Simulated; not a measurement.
# Slab bands of Au(111)-(√3×√3)R30°-As surface alloy, part 2 of 3

Aim: the slab bands of Au(111)-(√3×√3)R30°-As surface alloy, with their weight on the outer layers.

Plane-wave DFT, PBEsol, built-in PAW (the session's first sound run).

So far, work function, upper face (eV): step 2 (relaxation) 5.02.

### 3. Bands and layer weights

Projections on the atoms tell how each level spreads over the atomic layers. In a slab this thin or layered, weight on the outer layers doesn't make a level a surface state.

Contents of input.yaml:

```yaml
crystal:
  lattice:
    - [4.9969590753, 0.0, 0.0]
    - [2.4984795376, 4.3274935009, 0.0]
    - [0.0, 0.0, 28.0223563932]
  atoms:
    - { symbol: Au, position: [1.7e-09, 0.3333333317, 0.3211721339] }
    - { symbol: Au, position: [0.3333333317, 0.6666666667, 0.3211721339] }
    - { symbol: Au, position: [0.6666666667, 1.7e-09, 0.3211721339] }
    - { symbol: Au, position: [0.0, 0.0, 0.4052331981] }
    - { symbol: Au, position: [0.3333333333, 0.3333333333, 0.4052331981] }
    - { symbol: Au, position: [0.6666666667, 0.6666666667, 0.4052331981] }
    - { symbol: Au, position: [0.0022189643, 0.6666666667, 0.4890853408] }
    - { symbol: Au, position: [0.331114369, 0.0022189643, 0.4890853408] }
    - { symbol: Au, position: [0.6666666667, 0.331114369, 0.4890853408] }
    - { symbol: Au, position: [-0.0014452227, 0.3347785561, 0.5735241275] }
    - { symbol: Au, position: [0.3347785561, 0.6666666667, 0.5735241275] }
    - { symbol: Au, position: [0.6666666667, -0.0014452227, 0.5735241275] }
    - { symbol: Au, position: [0.0, 0.0, 0.6593580257] }
    - { symbol: Au, position: [0.3333333333, 0.3333333333, 0.6593580257] }
    - { symbol: As, position: [0.6666666667, 0.6666666667, 0.6558811017] }
kpoints:
  mp_grid: { grid: [12, 12, 1] }
  band_path:
    path: [[0, 0, 0], [0.5, 0, 0], [0.66666667, 0.33333333, 0], [0, 0, 0]]
    npoints: 24
hamiltonian:
  xc: pbesol
scf:
  occupations: { method: fermi_dirac, width: 0.05 }
  convergence: { dr2_threshold: 1.0e-09 }
efield:
  axis: 3
  dipole_correction: true
  ramp_position: 0.97
  ramp_width: 0.06
output:
  fatbands: true
  dos: { projected: true, e_range: [-8, 5] }
  write_potential: true
  write_density: true
  volumetric_format: npy
  elf: true
```

The run is started by

```bash
$ dft run input.yaml --threads 4 --pin off --max-ram 12288MiB --backend cpu --events-out ev --progress --plain --runs-dir out
```

Numbers of over 12 decimals in the logs are rounded to 6 here.

What it wrote:

```text
[...]
Crystal: 15 atoms, lattice volume = 605.964 Å³
Basis set: ecut = 420 eV, 11883 PW (Γ)
Bands: 169, of which v1, the nominal top of the filled ones, is band 141 counted from 1 (140 counted from 0)
Symmetry: 6 space group operations
[...]
k-points: 19 of 144 (time reversal used)
[...]
SCF iter   1: F=—  HF=-186909.670047 eV  |F-HF|=—  |Δ(HF+E_count)|=         —  Δρ=4.93e-3  dr2=1.31e0  ethr=1.77e-3  p=-0.002 e·Å  D=-6.14e-4 V/Å  ΔV_dip=0.02 eV  dr2_dipole=2.06e-1  V_vac-E_F(+/−)=4.80/4.78 eV  ⟨swp⟩=7.8  Hψ=13386  notcnv=0  defer=183
[...]
SCF iter  11: F=-186909.614050 eV  HF=-186909.614050 eV  |F-HF|=4.37e-10  |Δ(HF+E_count)|=  4.66e-10  Δρ=1.35e-7  dr2=1.38e-10  ethr=1.00e-12  p=0.032 e·Å  D=9.63e-3 V/Å  ΔV_dip=-0.27 eV  dr2_dipole=9.57e-13  V_vac-E_F(+/−)=5.02/5.29 eV  ⟨swp⟩=17.2  Hψ=13438  notcnv=0
SCF 1 converged in 11 iterations: F = -186909.614050 eV  dr2 = 1.38e-10
[...]
NSCF: frozen V_eff on 73 k-points
efield: sawtooth ramp at fractional position 0.9700 (kept from the solve that this one continues, or follows in the run), width 0.0600; the density the first Hamiltonian is built on has a dipole p = 0.032 e·Å; the dipole correction subtracts the counter field D = 9.63e-3 V/Å, which shifts the + side's vacuum level by -0.27 eV against the − side's; the planar-averaged density in the ramp window peaks in size at 9.1e-6 e/Å³
[...]
SCF converged after 11 iterations
Free energy (F): -186909.614050 eV
[...]
Internal energy: -186909.570331 eV  (E = F + TS)
E sigma→0 (E₀):  -186909.592191 eV
Entropy (-TS):   -0.043719 eV (-2.915 meV/atom)
Fermi energy:    5.463961 eV
Dipole field:    D = 0.009628 V/Å  (p = 0.032240 e·Å, saw-weighted, corrected)
Work function:   Φ+ = 5.0169 eV   Φ− = 5.2866 eV
[...]
--- Band table (eV; the first three rows and the last of 19) ---
  k-point 0: bands = [... 137 lower, 5.0196, 6.3591, 6.3591, 7.8521, 7.8521, 8.1808, 8.2015, 8.3720, ... 24 higher]
  k-point 1: bands = [... 137 lower, 5.2444, 6.0671, 6.0951, 7.2848, 7.5223, 7.8749, 8.0295, 8.2356, ... 24 higher]
  k-point 2: bands = [... 137 lower, 5.4401, 5.5609, 5.7532, 6.3559, 7.1675, 7.1907, 7.4714, 7.8550, ... 24 higher]
  k-point 18: bands = [... 137 lower, 3.6127, 3.6454, 3.6454, 4.5772, 5.2337, 5.2337, 6.2037, 7.1528, ... 24 higher]
```

Wall time 9.7 min (4 threads of Arm Neoverse V1, shared host); peak memory 5.1 GiB.

The column dr2 measures how far the density is from self-consistency, as an energy; F and HF (Harris–Foulkes) agree once it is small.

Numbers from this step:

- energy at zero smearing: -186909.5922 eV
- work function, upper face: 5.017 eV
- work function, lower face: 5.287 eV
- dipole along the normal: 0.03224 e·Å
- step between the vacuum levels: -0.2698 eV

The density of states has structure finer than the step of the table below, so its rows give means over 0.25 eV, whole bins alone (the curve runs from -8 to 2 eV). Peaks (eV: height): -4.380: 45.2, -4.220: 61.1, -3.670: 48.7, -3.240: 45.4, -2.140: 42.5, -1.970: 42.5, -1.910: 51.1.

Density of states against energy, zero at the Fermi level; means over each step:

```csv
energy (eV),density of states (states/eV a cell)
-7.75,2.55
-7.50,3.11
-7.25,5.02
-7.00,11.6
-6.75,14.2
-6.50,21.1
-6.25,19.8
-6.00,21.5
-5.75,21.0
-5.50,17.7
-5.25,25.5
-5.00,28.5
-4.75,29.1
-4.50,37.4
-4.25,37.0
-4.00,27.9
-3.75,29.5
-3.50,23.4
-3.25,30.0
-3.00,31.2
-2.75,30.4
-2.50,31.0
-2.25,32.8
-2.00,37.0
-1.75,18.4
-1.50,9.03
-1.25,4.22
-1.00,6.05
-0.75,4.08
-0.50,4.74
-0.25,5.43
0.00,5.17
0.25,4.32
0.50,5.07
0.75,6.38
1.00,2.73
1.25,4.95
1.50,5.57
1.75,4.79
```

Projected DOS per atom over height of the atomic layer and energy from the Fermi level. Layers: Au3 Au3 Au3 Au3 AsAu2 from below.

Ten even steps from '_' (0.08 states/eV) to '@' (2.80 states/eV), each cell a mean:
```
__________
__________
__________
________..
________..
________..
________..
..__......
%%@@%%==..
%%##******
@@++++**##
%%==##****
@@++++****
@@##%%##%%
**%%%%%%++
++**####++
--++==**--
++##==++::
::******..
..--==--..
____....__
__________
```
Columns: height of the atomic layer (Å) from 9 to 18.4; rows upwards: energy from the Fermi level (eV) from -7.96 to 1.95.

The electronic bands at the labelled points (eV, zero at the Fermi level):

```csv
point,band 138,band 139,band 140,band 141,band 142,band 143,band 144,band 145
Γ,-0.44,0.90,0.90,2.39,2.39,2.72,2.74,2.91
halfway,-0.49,-0.40,-0.06,0.56,0.91,1.38,1.60,1.90
M,-1.44,-1.00,-0.70,-0.55,0.16,0.47,1.00,1.21
halfway,-1.63,-1.42,-1.06,-0.75,-0.49,0.32,0.89,1.32
K,-1.85,-1.82,-1.82,-0.89,-0.23,-0.23,0.74,1.69
halfway,-0.63,-0.09,-0.07,0.40,0.49,0.59,1.13,1.78
Γ,-0.44,0.90,0.90,2.39,2.39,2.72,2.74,2.91
```

Valence density in the ca plane at fractional y = 0.667, with atoms of Au and As within 0.2 Å of it. It is the smooth field of the valence electrons, not physical close to the nuclei.

Values in e/Å³, 7 rows by 16 columns, each cell a mean:
```
 0  0  0  1  6  2  0  0  0  0  0  0  0  0  0  0
 0  2  6  1  1  0  0  0  1  6  0  0  0  0  0  0
 0  3  9  1  0  0  0  0  1 13  0  0  0  0  0  0
 2  1  1  0  0  0  2  2  0  1  0  0  0  0  0  0
 6  0  0  0  0  0  6  8  0  0  0  0  0  0  0  0
 2  0  0  0  1  1  2  3  0  0  0  0  0  0  0  0
 0  0  0  1  9  3  0  0  0  0  0  0  0  0  0  0
```
Columns run along c (16.0 Å, from fractional 0.33 to 0.90 of the cell), rows up along a (5.0 Å). Atoms in or near the plane, at fractional coordinates: Au at (0.41, 0.67), Au at (0.49, 0.00), Au at (0.57, 0.33), As at (0.66, 0.67).

Electrostatic potential energy in the ca plane at fractional y = 0.667, with atoms of Au and As within 0.2 Å of it. With pseudopotentials it is smooth inside the atoms' cores, unlike the true potential.

Ten even steps from '0' (-44 eV) to '9' (11 eV), each cell a mean:
```
99999999985000169999999999999999999999999999
99998767887422589999999877789999999999999999
99985112689877899999999766668999999999999999
99972000389999999999998679967999999999999999
99972000389999999999998679967999999999999999
88985102589999999887888767768999999999999999
35888656899999998632378876689999999999999999
02699989999999998300038998999999999999999999
01689999999999997200028999999999999999999999
02799999999988998300048999999999999999999999
46899999998645788743579999999999999999999999
89999999986100279988899999999999999999999999
99999999984000058999999999999999999999999999
```
Columns run along c (16.0 Å, from fractional 0.33 to 0.90 of the cell; values clipped at the 3rd and 97th percentile), rows up along a (5.0 Å). Atoms in or near the plane, at fractional coordinates: Au at (0.41, 0.67), Au at (0.49, 0.00), Au at (0.57, 0.33), As at (0.66, 0.67).

ELF in the ca plane at fractional y = 0.667, with atoms of Au and As within 0.2 Å of it. It is the smooth field of the valence electrons, not physical close to the nuclei.

Ten even steps from '0' (0.00) to '9' (0.74), each cell a mean:
```
22112222234788742222221234442110000000000000
22223444323566532222223467776310000000000000
22235776432333322222235776799731000000000000
22236898632222211122236753489952000000000000
22236898632222211222236753489952000000000000
33235776532222222233335776799741000000000000
65323454322222223466543567776420000000000000
86422232211222223678753334543210000000000000
97532222111222223689863222322110000000000000
86422222212233223578753222222110000000000000
54322222223455433455542222322210000000000000
32212222224677642233321122322110000000000000
22111222235799742222211122322110000000000000
```
Columns run along c (16.0 Å, from fractional 0.33 to 0.90 of the cell), rows up along a (5.0 Å). Atoms in or near the plane, at fractional coordinates: Au at (0.41, 0.67), Au at (0.49, 0.00), Au at (0.57, 0.33), As at (0.66, 0.67).

The work function of the upper face is 5.02 eV.

### 4. With spin-orbit coupling

This step: plane-wave DFT, PBE, fully relativistic PAW with spin-orbit coupling.

Heavy atoms split their bands by spin-orbit coupling, so the bands are run again with fully relativistic files.

Edit input.yaml of step 3 so:

```diff
@@ -21,12 +21,11 @@
     - { symbol: As, position: [0.6666666667, 0.6666666667, 0.6558811017] }
-kpoints:
-  mp_grid: { grid: [12, 12, 1] }
-  band_path:
-    path: [[0, 0, 0], [0.5, 0, 0], [0.66666667, 0.33333333, 0], [0, 0, 0]]
-    npoints: 24
 hamiltonian:
-  xc: pbesol
+  xc: pbe
+  pseudopotentials: { kind: paw_fr }
+magnetization:
+  noncollinear: true
+  spin_orbit: true
 scf:
   occupations: { method: fermi_dirac, width: 0.05 }
-  convergence: { dr2_threshold: 1.0e-09 }
+  convergence: { dr2_threshold: 1.0e-08 }
 efield:
@@ -38,3 +37,2 @@
   fatbands: true
-  dos: { projected: true, e_range: [-8, 5] }
   write_potential: true
@@ -42,2 +40,6 @@
   volumetric_format: npy
-  elf: true
+kpoints:
+  mp_grid: { grid: [12, 12, 1] }
+  band_path:
+    path: [[0, 0, 0], [0.5, 0, 0], [0.66666667, 0.33333333, 0], [0, 0, 0]]
+    npoints: 14
```

What it wrote:

```text
[...]
non-collinear run that drives no moment, with spin-orbit: no starting moment large enough to seed its density (crystal.atoms[].spin), no starting occupations that ask for one, no magnetisation constraint and no magnetic field, so the semilocal B_xc is pinned to zero
Crystal: 15 atoms, lattice volume = 605.964 Å³
Basis set: ecut = 420 eV, 11883 PW (Γ)
Bands: 338, of which v1, the nominal top of the filled ones, is band 281 counted from 1 (280 counted from 0)
Symmetry: 6 space group operations + 6 with time reversal
[...]
k-points: 19 of 144 (time reversal used)
Projection manifold: j_resolved (fully-relativistic pseudo-atomic orbitals)
[...]
SCF iter   1: F=—  HF=-189473.223850 eV  |F-HF|=—  |Δ(HF+E_count)|=         —  Δρ=4.49e-2  dr2=1.80e1  dr2_m=0.00e0 (ungated)  ethr=3.10e-3  |M|=0.00e0 ∫|m|=0.00e0 μB  |m|>n=0.0e0 m-floor=0.0e0 τ_xc=0.0e0  β_m=1.00  p=-0.000 e·Å  D=-8.98e-7 V/Å  ΔV_dip=0.00 eV  dr2_dipole=4.06e-1  V_vac-E_F(+/−)=4.18/4.18 eV  ⟨swp⟩=8.3  Hψ=32097  notcnv=0  defer=646
[...]
spin=Noncollinear: LDOS preconditioning applied to the charge; magnetization (m_x, m_y, m_z) channels mix plain (no charge-response kernel on spin).
SCF iter   2: F=—  HF=-189472.907562 eV  |F-HF|=—  |Δ(HF+E_count)|=   3.16e-1  Δρ=4.42e-2  dr2=1.15e1  dr2_m=0.00e0 (ungated)  ethr=3.10e-3  |M|=0.00e0 ∫|m|=0.00e0 μB  |m|>n=0.0e0 m-floor=0.0e0 τ_xc=0.0e0  β_m=0.77  p=0.012 e·Å  D=3.44e-3 V/Å  ΔV_dip=-0.10 eV  dr2_dipole=1.23e-3  V_vac-E_F(+/−)=5.19/5.29 eV  ⟨swp⟩=3.0  Hψ=14979  notcnv=0  defer=852
[...]
SCF iter  11: F=-189469.206875 eV  HF=-189469.206875 eV  |F-HF|=1.40e-9  |Δ(HF+E_count)|=   8.76e-9  Δρ=4.53e-7  dr2=1.25e-9  dr2_m=0.00e0 (ungated)  ethr=3.56e-12  |M|=0.00e0 ∫|m|=0.00e0 μB  |m|>n=0.0e0 m-floor=0.0e0 τ_xc=0.0e0  p=0.032 e·Å  D=9.46e-3 V/Å  ΔV_dip=-0.27 eV  dr2_dipole=1.41e-11  V_vac-E_F(+/−)=4.92/5.19 eV  ⟨swp⟩=17.2  Hψ=29780  notcnv=0
SCF 1 converged in 11 iterations: F = -189469.206875 eV  dr2 = 1.25e-9
[...]
WARN: The input density's exchange-correlation potential varies sharply where the density is thin. Do not read a vacuum level from v_tot or v_xc, or from such a field of the output density. On a cell that repeats whose density bears no net charge and no dipole along the vacuum's axis use v_es (v_loc + v_h of the components); under efield.dipole_correction with no amplitude use v_es + v_field, which holds any external [...]
SCF converged after 11 iterations
the last check of whether an eigenvalue changes by more than its tolerance under the output density was not made (no_room)
Magnetization: |M| = 0.0000 μB,  M = (+0.0000, +0.0000, +0.0000) μB
Absolute magnetization: 0.0000 μB (∫|m|)
  site 0: m = (+0.0000, +0.0000, +0.0000) μB, |m| = 0.0000 μB  (R = 1.19 Å)
  site 1: m = (+0.0000, +0.0000, +0.0000) μB, |m| = 0.0000 μB  (R = 1.19 Å)
  site 2: m = (+0.0000, +0.0000, +0.0000) μB, |m| = 0.0000 μB  (R = 1.19 Å)
  site 3: m = (+0.0000, +0.0000, +0.0000) μB, |m| = 0.0000 μB  (R = 1.19 Å)
  site 4: m = (+0.0000, +0.0000, +0.0000) μB, |m| = 0.0000 μB  (R = 1.19 Å)
  site 5: m = (+0.0000, +0.0000, +0.0000) μB, |m| = 0.0000 μB  (R = 1.19 Å)
  site 6: m = (+0.0000, +0.0000, +0.0000) μB, |m| = 0.0000 μB  (R = 1.19 Å)
  site 7: m = (+0.0000, +0.0000, +0.0000) μB, |m| = 0.0000 μB  (R = 1.19 Å)
  site 8: m = (+0.0000, +0.0000, +0.0000) μB, |m| = 0.0000 μB  (R = 1.19 Å)
  site 9: m = (+0.0000, +0.0000, +0.0000) μB, |m| = 0.0000 μB  (R = 1.17 Å)
  site 10: m = (+0.0000, +0.0000, +0.0000) μB, |m| = 0.0000 μB  (R = 1.17 Å)
  site 11: m = (+0.0000, +0.0000, +0.0000) μB, |m| = 0.0000 μB  (R = 1.17 Å)
  site 12: m = (+0.0000, +0.0000, +0.0000) μB, |m| = 0.0000 μB  (R = 1.19 Å)
  site 13: m = (+0.0000, +0.0000, +0.0000) μB, |m| = 0.0000 μB  (R = 1.19 Å)
  site 14: m = (+0.0000, +0.0000, +0.0000) μB, |m| = 0.0000 μB  (R = 1.17 Å)
Free energy (F): -189469.206875 eV
[...]
Internal energy: -189469.162281 eV  (E = F + TS)
E sigma→0 (E₀):  -189469.184578 eV
Entropy (-TS):   -0.044594 eV (-2.973 meV/atom)
Fermi energy:    5.630050 eV
Dipole field:    D = 0.009457 V/Å  (p = 0.031670 e·Å, saw-weighted, corrected)
Work function:   Φ+ = 4.9209 eV   Φ− = 5.1859 eV
[...]
--- Band table (eV; the first three rows and the last of 19) ---
  k-point 0: bands = [... 277 lower, 6.3508, 6.7433, 6.7433, 7.8060, 7.8060, 8.1348, 8.1348, 8.3275, ... 53 higher]
  k-point 1: bands = [... 277 lower, 6.0823, 6.4534, 6.4728, 7.4217, 7.4540, 7.6471, 7.6692, 7.9990, ... 53 higher]
  k-point 2: bands = [... 277 lower, 5.8353, 5.8705, 5.9637, 6.5071, 6.5425, 7.2760, 7.3037, 7.3491, ... 53 higher]
  k-point 18: bands = [... 277 lower, 4.0502, 4.0598, 4.0598, 4.7939, 4.7939, 5.3479, 5.4431, 5.4431, ... 53 higher]
```

Wall time 67 min (4 threads); peak memory 11 GiB; 4.5 h of CPU time.

This step gave:

| Quantity | Value |
| --- | --- |
| energy at zero smearing | -189469.1846 eV |
| work function, upper face | 4.921 eV |
| work function, lower face | 5.186 eV |
| dipole along the normal | 0.03167 e·Å |
| step between the vacuum levels | -0.2650 eV |

Electronic bands along the path, in eV, zero at the Fermi level:

```csv
point,band 279,band 280,band 281,band 282,band 283,band 284,band 285,band 286
Γ,1.11,1.11,2.18,2.18,2.50,2.50,2.70,2.70
halfway,-0.05,0.00,0.55,0.57,0.81,0.94,1.32,1.34
M,-0.65,-0.65,-0.49,-0.49,0.11,0.11,0.49,0.49
halfway,-0.97,-0.94,-0.72,-0.71,-0.46,-0.42,0.26,0.34
K,-1.57,-1.57,-0.84,-0.84,-0.28,-0.19,-0.19,-0.16
halfway,-0.04,-0.04,0.35,0.39,0.48,0.50,0.59,0.61
Γ,1.11,1.11,2.18,2.18,2.50,2.50,2.70,2.70
```

The work function of the upper face is 4.92 eV.

### 5. Close to the zone centre

A Rashba splitting shows at small k, so a short path out of the zone centre is sampled finely.

Edit input.yaml of step 4 so:

```diff
@@ -42,4 +42,2 @@
   mp_grid: { grid: [12, 12, 1] }
-  band_path:
-    path: [[0, 0, 0], [0.5, 0, 0], [0.66666667, 0.33333333, 0], [0, 0, 0]]
-    npoints: 14
+  band_path: { path: [[0, 0, 0], [0.2066, 0, 0]], npoints: 30 }
```

What it wrote:

```text
[...]
Crystal: 15 atoms, lattice volume = 605.964 Å³
Basis set: ecut = 420 eV, 11883 PW (Γ)
Bands: 338, of which v1, the nominal top of the filled ones, is band 281 counted from 1 (280 counted from 0)
Symmetry: 6 space group operations + 6 with time reversal
[...]
k-points: 19 of 144 (time reversal used)
Projection manifold: j_resolved (fully-relativistic pseudo-atomic orbitals)
[...]
SCF iter   1: F=—  HF=-189473.223850 eV  |F-HF|=—  |Δ(HF+E_count)|=         —  Δρ=4.49e-2  dr2=1.80e1  dr2_m=0.00e0 (ungated)  ethr=3.10e-3  |M|=0.00e0 ∫|m|=0.00e0 μB  |m|>n=0.0e0 m-floor=0.0e0 τ_xc=0.0e0  β_m=1.00  p=-0.000 e·Å  D=-8.98e-7 V/Å  ΔV_dip=0.00 eV  dr2_dipole=4.06e-1  V_vac-E_F(+/−)=4.18/4.18 eV  ⟨swp⟩=8.3  Hψ=32097  notcnv=0  defer=646
[...]
SCF iter  11: F=-189469.206875 eV  HF=-189469.206875 eV  |F-HF|=1.40e-9  |Δ(HF+E_count)|=   8.76e-9  Δρ=4.53e-7  dr2=1.25e-9  dr2_m=0.00e0 (ungated)  ethr=3.56e-12  |M|=0.00e0 ∫|m|=0.00e0 μB  |m|>n=0.0e0 m-floor=0.0e0 τ_xc=0.0e0  p=0.032 e·Å  D=9.46e-3 V/Å  ΔV_dip=-0.27 eV  dr2_dipole=1.41e-11  V_vac-E_F(+/−)=4.92/5.19 eV  ⟨swp⟩=17.2  Hψ=29780  notcnv=0
SCF 1 converged in 11 iterations: F = -189469.206875 eV  dr2 = 1.25e-9
[...]
SCF converged after 11 iterations
[...]
Magnetization: |M| = 0.0000 μB,  M = (+0.0000, +0.0000, +0.0000) μB
Absolute magnetization: 0.0000 μB (∫|m|)
  site 0: m = (+0.0000, +0.0000, +0.0000) μB, |m| = 0.0000 μB  (R = 1.19 Å)
  site 1: m = (+0.0000, +0.0000, +0.0000) μB, |m| = 0.0000 μB  (R = 1.19 Å)
  site 2: m = (+0.0000, +0.0000, +0.0000) μB, |m| = 0.0000 μB  (R = 1.19 Å)
  site 3: m = (+0.0000, +0.0000, +0.0000) μB, |m| = 0.0000 μB  (R = 1.19 Å)
  site 4: m = (+0.0000, +0.0000, +0.0000) μB, |m| = 0.0000 μB  (R = 1.19 Å)
  site 5: m = (+0.0000, +0.0000, +0.0000) μB, |m| = 0.0000 μB  (R = 1.19 Å)
  site 6: m = (+0.0000, +0.0000, +0.0000) μB, |m| = 0.0000 μB  (R = 1.19 Å)
  site 7: m = (+0.0000, +0.0000, +0.0000) μB, |m| = 0.0000 μB  (R = 1.19 Å)
  site 8: m = (+0.0000, +0.0000, +0.0000) μB, |m| = 0.0000 μB  (R = 1.19 Å)
  site 9: m = (+0.0000, +0.0000, +0.0000) μB, |m| = 0.0000 μB  (R = 1.17 Å)
  site 10: m = (+0.0000, +0.0000, +0.0000) μB, |m| = 0.0000 μB  (R = 1.17 Å)
  site 11: m = (+0.0000, +0.0000, +0.0000) μB, |m| = 0.0000 μB  (R = 1.17 Å)
  site 12: m = (+0.0000, +0.0000, +0.0000) μB, |m| = 0.0000 μB  (R = 1.19 Å)
  site 13: m = (+0.0000, +0.0000, +0.0000) μB, |m| = 0.0000 μB  (R = 1.19 Å)
  site 14: m = (+0.0000, +0.0000, +0.0000) μB, |m| = 0.0000 μB  (R = 1.17 Å)
Free energy (F): -189469.206875 eV
[...]
Internal energy: -189469.162281 eV  (E = F + TS)
E sigma→0 (E₀):  -189469.184578 eV
Entropy (-TS):   -0.044594 eV (-2.973 meV/atom)
Fermi energy:    5.630050 eV
Dipole field:    D = 0.009457 V/Å  (p = 0.031670 e·Å, saw-weighted, corrected)
Work function:   Φ+ = 4.9209 eV   Φ− = 5.1859 eV
[...]
--- Band table (eV; the first three rows and the last of 19) ---
  k-point 0: bands = [... 277 lower, 6.3508, 6.7433, 6.7433, 7.8060, 7.8060, 8.1348, 8.1348, 8.3275, ... 53 higher]
  k-point 1: bands = [... 277 lower, 6.0823, 6.4534, 6.4728, 7.4217, 7.4540, 7.6471, 7.6692, 7.9990, ... 53 higher]
  k-point 2: bands = [... 277 lower, 5.8353, 5.8705, 5.9637, 6.5071, 6.5425, 7.2760, 7.3037, 7.3491, ... 53 higher]
  k-point 18: bands = [... 277 lower, 4.0502, 4.0598, 4.0598, 4.7939, 4.7939, 5.3479, 5.4431, 5.4431, ... 53 higher]
```

Run time: 52 min. Hardware: 4 threads; peak memory 11 GiB; 3.5 h of CPU time.

The electronic bands at the labelled points (eV, zero at the Fermi level):

```csv
point,band 273,band 274,band 275,band 276,band 277,band 278,band 279,band 280
Γ,-1.58,-1.58,-0.49,-0.49,0.72,0.72,1.11,1.11
halfway,-1.45,-1.38,-0.24,-0.09,0.30,0.34,0.69,0.71
end,-1.02,-0.94,-0.37,-0.25,-0.11,-0.04,0.39,0.41
```

The levels on this short path go into the next step.

[end of part 2 of 3]

[Logs are printed without paths, hosts, clocks, repeated set-up lines and the standing remarks that a program may print on its own settings, such as how far it seeks lower states.]

[Hosts, paths, dates, database ids (printed as entryN), source tags and the programs' standing remarks are cut or masked in the printed files.]

[Maps of the electrostatic potential energy from the program leave out the sawtooth potential of an applied field or a dipole correction, so their vacuum need not be flat; planar profiles and work functions include it.]

[The density of states shown here was stored with 400 of the rows of the run's finer table, so its peaks can read low, often by over a quarter, or be missed, and its means over a window can be off by a tenth or more.]
